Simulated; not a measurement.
# The MXene Cr3C2 with S ends: bands and core levels, part 4 of 4

Aim: core-level components, unfolded bands and work function of the MXene Cr3C2 with S ends.

DFT, PBEsol, plane-wave PAW, default files, scalar-relativistic.

So far, work function, upper face (eV): step 2 (relaxing the atoms) 5.08; step 3 (bands by layer) 5.09.

### 5. Before relaxation

System of this step: Cr3C2S2. The cell holds 7 atoms: 2 S, 3 Cr and 2 C. Its edges and angles: a = 2.850 Å, b = 2.850 Å, c = 22.800 Å, α = 90.0°, β = 90.0°, γ = 120.0°. It derives from Cr3C2. How the cell was made: MXene sheet; termination: S; lattice typed at the start. Regions: L1, 1 atom (1 S); L2, 1 atom (1 Cr); L3, 1 atom (1 C); in, 2 atoms (1 Cr and 1 C); rest, 2 atoms (1 Cr and 1 S). Vacuum lies along c.

The unrelaxed cell shows how much of the result comes from relaxation.

The input, input.yaml:

```yaml
crystal:
  lattice:
    - [2.85, 0.0, 0.0]
    - [-1.425, 2.4681724008, 0.0]
    - [0.0, 0.0, 22.8]
  atoms:
    - { symbol: S, position: [0.666666667, 0.333333333, 0.671052632] }
    - { symbol: Cr, position: [0.333333333, 0.666666667, 0.605263158], spin: 3.0 }
    - { symbol: C, position: [0.0, 0.0, 0.552631579] }
    - { symbol: Cr, position: [0.666666667, 0.333333333, 0.5], spin: 3.0 }
    - { symbol: C, position: [0.333333333, 0.666666667, 0.447368421] }
    - { symbol: Cr, position: [0.0, 0.0, 0.394736842], spin: 3.0 }
    - { symbol: S, position: [0.666666667, 0.333333333, 0.328947368] }
magnetization:
  spin_polarized: true
kpoints:
  mp_grid: { grid: [18, 18, 1] }
scf:
  occupations: { method: fermi_dirac, width: 0.05 }
  n_extra_bands: 8
hamiltonian:
  xc: pbesol
  pseudopotentials: { kind: paw }
output:
  forces: true
  write_potential: true
  volumetric_format: []
  efg: { contact_densities: true }
  dos:
    projected: true
    de: 0.05
    e_range: [-30, 12]
    method: { smearing: { sigma: 0.15, scheme: gaussian } }
  eigenstates:
    kpoints:
      - [0.33333333, 0.33333333, 0.0]
      - [0.31666667, 0.31666667, 0.0]
      - [0.3, 0.3, 0.0]
      - [0.28333333, 0.28333333, 0.0]
      - [0.26666667, 0.26666667, 0.0]
      - [0.25, 0.25, 0.0]
      # [... 40 more points ...]
      - [0.36666667, 0.26666667, 0.0]
      - [0.35, 0.3, 0.0]
    e_range: [-8.0, 4.0]
    unfold:
      supercell_matrix: [[1, 0, 0], [0, 1, 0], [0, 0, 1]]
      layers:
        axis: 3
        edges: [0.153509, 0.421053, 0.421153, 0.578847, 0.578947, 0.846491]
```

Run with:

```
$ dft run input.yaml --threads 4 --pin off --max-ram 12288MiB --backend cpu --events-out ev --progress --plain --runs-dir out
```

Numbers of over 12 decimals in the logs are rounded to 6 here.

Log:

```text
[...]
Crystal: 7 atoms, lattice volume = 160.382 Å³
Basis set: ecut = 420 eV, 3161 PW (Γ), exchange–correlation on 40×40×320 points (8 copies of the dense FFT grid, shifted against one another)
Bands: 39, of which v1, the nominal top of the filled ones, is band 31 counted from 1 (30 counted from 0)
Symmetry: 12 space group operations
[...]
k-points: 37 of 324
[...]
Starting moments: Σ|m| = 9 μB on 3 of 7 sites
[...]
SCF iter   1: F=—  HF=-12328.677874 eV  |F-HF|=—  |Δ(HF+E_count)|=         —  Δρ=1.66e-1 (↑1.66e-1 ↓5.95e-2)  dr2=6.14e1  dr2_m=1.09e1  M=1.664 μB ∫|m|=2.192 μB  β_m=0.30  ethr=3.10e-3  ⟨swp⟩=9.8  Hψ=16865  notcnv=0
[...]
SCF iter  13: F=-12312.099661 eV  HF=-12312.099661 eV  |F-HF|=1.71e-9  |Δ(HF+E_count)|=   6.95e-9  Δρ=9.70e-7 (↑9.70e-7 ↓3.25e-7)  dr2=1.64e-9  dr2_m=2.80e-10  M=1.926 μB ∫|m|=2.354 μB  ethr=3.93e-12  ⟨swp⟩=10.7  Hψ=22257  notcnv=0
SCF 1 converged in 13 iterations: F = -12312.099661 eV  dr2 = 1.64e-9
[...]
SCF converged after 13 iterations
Magnetization: 1.9265 μB (31.9632 up, 30.0368 down)
Absolute magnetization: 2.3542 μB (∫|ρ↑−ρ↓|, with the PAW one-centre terms)
[...]
Per-site moments (μB) at R_I (Å): [(-0.025934, 0.918450), (0.376854, 0.840073), (-0.066218, 0.840073), (1.089831, 0.840073), (-0.066218, 0.840073), (0.376854, 0.840073), (-0.025934, 0.918450)]
Free energy (F): -12312.099661 eV
[...]
Internal energy: -12312.064587 eV  (E = F + TS)
E sigma→0 (E₀):  -12312.082124 eV
Entropy (-TS):   -0.035074 eV (-5.011 meV/atom)
Fermi energy:    4.405448 eV
[...]
--- Forces (eV/Å), atoms counted from 1 ---
  atom   1  S     -0.00000000     0.00000000     0.75920306
  atom   2  Cr    -0.00000000     0.00000000    -1.35234472
  atom   3  C      0.00000000    -0.00000000     0.01633175
  atom   4  Cr     0.00000000     0.00000000     0.00000000
  atom   5  C      0.00000000     0.00000000    -0.01633175
  atom   6  Cr     0.00000000    -0.00000000     1.35234472
  atom   7  S      0.00000000    -0.00000000    -0.75920306
  max |Σ_I F_I| component: 2.22e-16 eV/Å
[...]
atom   1  S  V_zz =    -8.945424   η = 0.0000   by run symmetry: allowed
[...]
atom   2  Cr V_zz =    -2.804231   η = 0.0000   by run symmetry: allowed
[...]
atom   3  C  V_zz =    -0.004204   η = 0.0000   by run symmetry: allowed
[...]
atom   4  Cr V_zz =    +0.400084   η = 0.0000   by run symmetry: allowed
[...]
atom   5  C  V_zz =    -0.004204   η = 0.0000   by run symmetry: allowed
[...]
atom   6  Cr V_zz =    -2.804231   η = 0.0000   by run symmetry: allowed
[...]
atom   7  S  V_zz =    -8.945424   η = 0.0000   by run symmetry: allowed
[...]
--- Band table (eV; the first three rows and the last of 74) ---
  k-point 0 ↑: bands = [... 27 lower, 2.9872, 2.9872, 3.5418, 3.5418, 4.0212, 4.0212, 5.4934, 5.5764, ... 4 higher]
  k-point 1 ↑: bands = [... 27 lower, 2.8663, 2.8726, 3.5300, 3.5457, 4.0138, 4.0256, 5.5499, 5.6560, ... 4 higher]
  k-point 2 ↑: bands = [... 27 lower, 2.6535, 2.7507, 3.4016, 3.4914, 4.0347, 4.0563, 5.3726, 5.7250, ... 4 higher]
  k-point 36 ↓: bands = [... 27 lower, 0.7765, 4.7625, 4.7625, 5.2340, 5.2340, 5.2376, 5.4935, 5.5352, ... 4 higher]
```

It took 28 s on 4 threads of Arm Neoverse V1, shared host; peak memory 0.77 GiB.

This step gave:

- free energy: -12312.0997 eV
- energy at zero smearing: -12312.0821 eV
- smearing term TS: 0.03507 eV
- Fermi energy: 4.405 eV
- magnetization: 1.926 μB
- absolute magnetization: 2.354 μB
- site moments: -0.02593, 0.3769, -0.06622, 1.090, -0.06622, 0.3769, -0.02593 μB
- share of occupied states in no projected shell: 0.009 of the occupied states in the window
- DOS at the Fermi level: 4.278 states/eV/cell
- work function, upper face: 5.020 eV
- work function, lower face: 5.020 eV

A(k,E), total, spin up over k along the path and E. Zero: Fermi level.

Ten even steps from '0' (0.1 eV⁻¹) to '9' (6.5 eV⁻¹), each cell a mean:
```
000000256531114434433211122000
012345545689997543465677743210
887765554211222345556643467678
986542100000000001111367766899
766545531111111111234433345667
245553234556665555554333453332
000235544556666544311245422100
000001344325652222234311000000
000000014786569964321000000000
000000154556765456643333100000
000002424222122221345555620000
000143234454445543211111264100
455523664532112443422333213454
221256555322322255343111133222
556985553466567535434555555555
568621222200000121312444568975
433124321000000012333211111234
133357521111111112474322222331
842562321112221111234200000148
667400011000000002113222222246
000000001100000120001300001430
000000000122122100000232233100
```
Columns: k along the path (Å⁻¹) from 0 to 3.48; rows upwards: E (eV) from -7.7 to 1.92.

Peaks of A(k,E) at the labelled points: for each region the eleven nearest the zero at most, each over 6 % of that point's highest, less those above the energy where the solved bands run out; weight and spread sum the levels within three half widths or 0.3 eV, so near peaks share levels. Peaks of the spectral function, the first 40 of 88 rows:

```
point  weight on  E (eV)  A (1/eV)  weight near the peak  rms spread of levels (eV)
    K      total   -4.98     15.36                     6                      0.066
    K      total   -4.38     9.508                     4                      0.107
    K      total   -4.16     9.633                     4                      0.107
    K      total   -3.68     13.53                     4                      0.038
    K      total   -0.16     11.99                     3                      0.018
    K      total    0.42     17.59                     5                       0.04
    K      total    0.82     23.04                     7                      0.102
    K      total     1.1     9.676                     7                      0.128
    K      total    1.64     8.564                     2                          0
    K        top   -4.98     3.524                  1.41                      0.067
    K        top   -4.38     1.809                 0.717                      0.107
    K        top   -4.16     1.868                 0.717                      0.107
    K        top   -3.68     6.439                 1.942                      0.038
    K        top   -0.18     2.751                 0.646                       0.01
    K        top    0.42     7.168                 2.051                      0.039
    K        top    0.82     8.161                 2.614                      0.109
    K        top    1.08     2.682                 2.212                      0.107
    K        top    1.64     1.439                 0.314                          0
    K     middle   -4.98       8.3                 3.177                      0.066
    K     middle   -4.38     5.884                 2.564                      0.107
    K     middle   -4.16      5.89                 2.564                      0.107
    K     middle    -3.7     0.655                 0.115                      0.038
    K     middle   -0.16     6.547                 1.708                      0.019
    K     middle     0.4     3.307                 0.896                      0.041
    K     middle    0.82     6.705                 1.768                      0.075
    K     middle    1.12     4.797                 2.573                      0.148
    K     middle    1.64     5.684                 1.372                          0
    Γ      total   -2.08     9.807                     4                      0.123
    Γ      total   -1.76     6.636                     3                      0.091
    Γ      total   -1.56        11                     6                       0.16
    Γ      total   -1.42      11.3                     5                      0.117
    Γ      total   -0.84     11.74                     4                      0.059
    Γ      total   -0.76     11.96                     4                      0.059
    Γ      total   -0.42     15.08                     4                      0.029
    Γ      total    0.56      8.57                     2                          0
    Γ      total    1.18     12.67                     7                      0.115
    Γ      total    1.36     15.16                     7                      0.115
    Γ      total    1.92     4.865                     1                          0
    Γ        top   -2.08     2.979                 1.391                      0.123
    Γ        top   -1.76     2.146                 0.933                      0.093
```

The DOS has structure finer than the step of the table below, so its rows give means over 0.5 eV, whole bins alone (the curve runs from -17.8 to 1.88 eV). Peaks (eV: height): total -5.83: 6.58, -4.22: 7.72, 0.78: 7.87, 1.27: 9.51; Cr 3d -4.22: 3.89, -0.33: 4.85, 0.68: 6.40, 1.27: 6.19; S 3p -5.83: 1.82, -4.62: 1.50, -2.83: 2.22, 1.27: 1.47; C 2p -5.72: 2.71, -4.22: 2.26, -1.02: 0.621, 1.38: 1.44; C 2s -10.93: 1.85.

* holds the states left over by the projection beside any projected weight of its own. Table of DOS by E, zero at the Fermi level; means over each step; 7 of 8 lines; values in states/eV/cell:

| E (eV) | total | Cr 3d | S 3p | C 2p | C 2s | S 3s | Cr 4p* |
| --- | --- | --- | --- | --- | --- | --- | --- |
| -17.0 | 0 | 0 | 0 | 0 | 0 | 0 | 0 |
| -16.5 | 5.0e-4 | 0 | 3.6e-6 | 2.8e-6 | 8.4e-6 | 2.9e-4 | 1.5e-6 |
| -16.0 | 0.298 | 0.00166 | 0.00490 | 0.00224 | 0.00397 | 0.177 | 0.00139 |
| -15.5 | 0.759 | 0.0117 | 0.0318 | 0.00665 | 0.00994 | 0.463 | 0.00506 |
| -15.0 | 0.837 | 0.0267 | 0.0597 | 0.00816 | 0.0111 | 0.531 | 0.00703 |
| -14.5 | 0.905 | 0.0453 | 0.0787 | 0.00904 | 0.0110 | 0.604 | 0.00817 |
| -14.0 | 1.10 | 0.0739 | 0.0900 | 0.0114 | 0.0372 | 0.735 | 0.00998 |
| -13.5 | 1.73 | 0.143 | 0.0944 | 0.0254 | 0.170 | 1.05 | 0.0167 |
| -13.0 | 2.57 | 0.297 | 0.0784 | 0.0362 | 0.213 | 1.73 | 0.0220 |
| -12.5 | 1.25 | 0.153 | 0.0198 | 0.0377 | 0.257 | 0.631 | 0.0154 |
| -12.0 | 1.09 | 0.138 | 0.0116 | 0.0561 | 0.633 | 0.0662 | 0.0274 |
| -11.5 | 2.39 | 0.544 | 0.0159 | 0.0833 | 1.44 | 0.0758 | 0.0537 |
| -11.0 | 2.65 | 0.689 | 0.0133 | 0.0436 | 1.73 | 0.0349 | 0.0581 |
| -10.5 | 0.423 | 0.0942 | 0.00249 | 0.00390 | 0.300 | 0.00544 | 0.0114 |
| -10.0 | 1.1e-5 | 0 | 0 | 0 | 8.1e-6 | 0 | 3.2e-7 |
| -9.5 | 0 | 0 | 0 | 0 | 0 | 0 | 0 |
| -9.0 | 0 | 0 | 0 | 0 | 0 | 0 | 0 |
| -8.5 | 0.00375 | 0.00113 | 0.00143 | 9.5e-4 | 8.1e-6 | 1.2e-5 | 2.7e-5 |
| -8.0 | 0.323 | 0.0925 | 0.128 | 0.0777 | 0.00248 | 0.00296 | 0.00300 |
| -7.5 | 1.27 | 0.335 | 0.583 | 0.250 | 0.0164 | 0.0231 | 0.0166 |
| -7.0 | 1.91 | 0.505 | 0.890 | 0.359 | 0.0244 | 0.0428 | 0.0302 |
| -6.5 | 3.20 | 0.879 | 1.24 | 0.838 | 0.0353 | 0.0622 | 0.0601 |
| -6.0 | 4.61 | 1.32 | 1.41 | 1.53 | 0.0797 | 0.0694 | 0.110 |
| -5.5 | 3.38 | 0.989 | 0.934 | 1.22 | 0.0376 | 0.0467 | 0.0935 |
| -5.0 | 4.17 | 1.66 | 0.980 | 1.31 | 0.0372 | 0.0565 | 0.103 |
| -4.5 | 6.82 | 3.24 | 1.39 | 1.91 | 0.0389 | 0.0922 | 0.122 |
| -4.0 | 6.15 | 3.10 | 1.15 | 1.68 | 0.0297 | 0.0874 | 0.0779 |
| -3.5 | 5.03 | 2.22 | 1.66 | 0.889 | 0.0175 | 0.157 | 0.0686 |
| -3.0 | 4.68 | 1.77 | 1.95 | 0.701 | 0.0220 | 0.132 | 0.0854 |
| -2.5 | 3.27 | 1.35 | 1.48 | 0.270 | 0.0174 | 0.0751 | 0.0634 |
| -2.0 | 2.40 | 1.34 | 0.871 | 0.111 | 0.0114 | 0.0236 | 0.0422 |
| -1.5 | 1.97 | 1.30 | 0.444 | 0.177 | 0.00500 | 0.00646 | 0.0292 |
| -1.0 | 3.66 | 2.49 | 0.567 | 0.526 | 0.0136 | 0.00842 | 0.0551 |
| -0.5 | 4.60 | 3.72 | 0.366 | 0.395 | 0.0358 | 0.0105 | 0.0532 |
| 0.0 | 4.41 | 3.70 | 0.344 | 0.273 | 0.0363 | 0.00582 | 0.0415 |
| 0.5 | 6.21 | 5.22 | 0.547 | 0.292 | 0.0352 | 0.0208 | 0.0628 |
| 1.0 | 7.23 | 5.17 | 1.06 | 0.715 | 0.0319 | 0.0846 | 0.0878 |
| 1.5 | 6.94 | 4.31 | 1.26 | 1.10 | 0.0415 | 0.0519 | 0.0983 |

This run's widths, added to any smearing of the DOS itself: Gaussian 0.1 eV, Lorentzian 0.05 eV. The intensity by binding energy, zero at the Fermi level; values in % of the maximum within 13 eV:

| binding energy (eV) | 21.2 eV | 40.8 eV | 1486.7 eV | 5950 eV | 8047.8 eV |
| --- | --- | --- | --- | --- | --- |
| -1 | 0.349 | 0.453 | 0.223 | 0.0500 | 0.0403 |
| 0 | 27.7 | 40.8 | 16.9 | 2.44 | 1.72 |
| 1 | 47.1 | 58.8 | 26.3 | 4.46 | 3.23 |
| 2 | 26.4 | 30.0 | 21.1 | 5.06 | 3.98 |
| 3 | 54.2 | 48.3 | 42.2 | 14.5 | 12.5 |
| 4 | 80.1 | 80.8 | 40.0 | 10.6 | 8.83 |
| 5 | 56.4 | 49.6 | 26.3 | 7.40 | 6.16 |
| 6 | 55.5 | 43.7 | 31.3 | 11.0 | 9.55 |
| 7 | 21.8 | 16.3 | 16.6 | 6.33 | 5.56 |
| 8 | 4.42 | 3.42 | 2.83 | 1.00 | 0.878 |
| 9 | 0.221 | 0.236 | 0.264 | 0.147 | 0.138 |
| 10 | 0.200 | 0.328 | 0.461 | 0.280 | 0.263 |
| 11 | 16.5 | 27.8 | 35.0 | 17.2 | 15.4 |
| 12 | - | 9.40 | 17.7 | 12.3 | 11.9 |
| 13 | - | 17.7 | 104 | 104 | 104 |
| 14 | - | 5.94 | 43.2 | 43.7 | 43.8 |
| 15 | - | 3.22 | 27.7 | 28.7 | 28.9 |
| 16 | - | 0.943 | 9.32 | 9.99 | 10.1 |
| 17 | - | 0.0510 | 0.226 | 0.221 | 0.221 |

The planar mean, electrostatic potential oscillates, so the rows of the table below give means over windows of 1 Å about each position, cut where the curve ends. Its maxima inside the range that stand out by 2 % of the span (Å: eV): 8.3: -8.01, 9.7: -9.09, 10.7: -9.05, 12.1: -9.05, 13.1: -9.09, 14.5: -8.01. Its minima: 7.6: -11.7, 9.0: -14.2, 10.3: -11.0, 11.4: -14.0, 12.5: -11.0, 13.8: -14.2, 15.2: -11.7.

From the Fermi level. Planar mean, electrostatic potential against z; means over each step:

```csv
z (Å),"planar mean, electrostatic potential (eV)"
0,5.02
1,5.02
2,5.02
3,5.02
4,5.02
5,4.98
6,4.16
7,-5.77
8,-9.87
9,-12.8
10,-10.0
11,-11.6
12,-10.8
13,-10.3
14,-12.3
15,-10.3
16,-2.93
17,4.57
18,5.00
19,5.02
20,5.02
21,5.02
22,5.02
```

Spectra as before, but with a recipe of its own (widths, and in some runs the light), which changes peak heights and what is resolved: Gaussian 0.1 eV, Lorentzian 0.05 eV plus 0 times the binding energy, unpolarised light, analyser at 90°, emission 30° from the normal, Fermi edge at 77 K; some photon energies differ too.

Levels are drawn here with a half width of 0.08 eV, so heights of A(k,E) don't compare between steps with other widths.

Side by side:

| quantity | this run | base run | difference |
| --- | --- | --- | --- |
| work function, upper face (eV) | 5.0203 | 5.086 | -0.0657 |
| work function, lower face (eV) | 5.0203 | 5.086 | -0.0657 |
| DOS at the Fermi level (states/eV/cell) | 4.2776 | 6.9465 | -2.67 |

One result that differs is the work function, upper face, 5.02 eV against 5.09 eV.

### 6. What came out

| Property | Result |
| --- | --- |
| work function | 5.09 eV |

What this shows: The Fermi level of the MXene Cr3C2 with S ends lies 5.09 eV below the vacuum. A full set of core levels wasn't obtained: the run with holes failed. At 21.2 eV the valence spectrum has its highest listed peaks within 10.8 eV at 0.2 eV (Cr 3d), 4.4 eV (mixed, Cr 3d leading) and 5.8 eV (mixed, C 2p leading). At 1486.7 eV the valence spectrum has its highest listed peaks within 13 eV at 0.2 eV (Cr 3d), 3.0 eV (S 3p), 4.3 eV (Cr 3d), 5.8 eV (mixed, S 3p leading) and 12.9 eV (S 3s). The shell named is the one with most of the intensity, cross sections included, not always the one with most states there. In the main run, from 1486.7 eV towards hard X-rays the S 3s share grows by 31 points, as its cross section falls more slowly with photon energy than those of the shells it gains on. With the starting cell and positions, the work function moves from 5.09 to 5.02 eV. The state is magnetic, reached from one typed start; no other magnetic start was tried. Small or evenly spaced maxima in the DOS and spectra can be ripples of the k-mesh.

[Logs are printed without paths, hosts, clocks, repeated set-up lines and the standing remarks that a program may print on its own settings, such as how far it seeks lower states.]

[Hosts, paths, dates, database ids (printed as entryN), source tags and the programs' standing remarks are cut or masked in the printed files.]

[Maps of the electrostatic potential energy from the program leave out the sawtooth potential of an applied field or a dipole correction, so their vacuum need not be flat; work functions include it.]
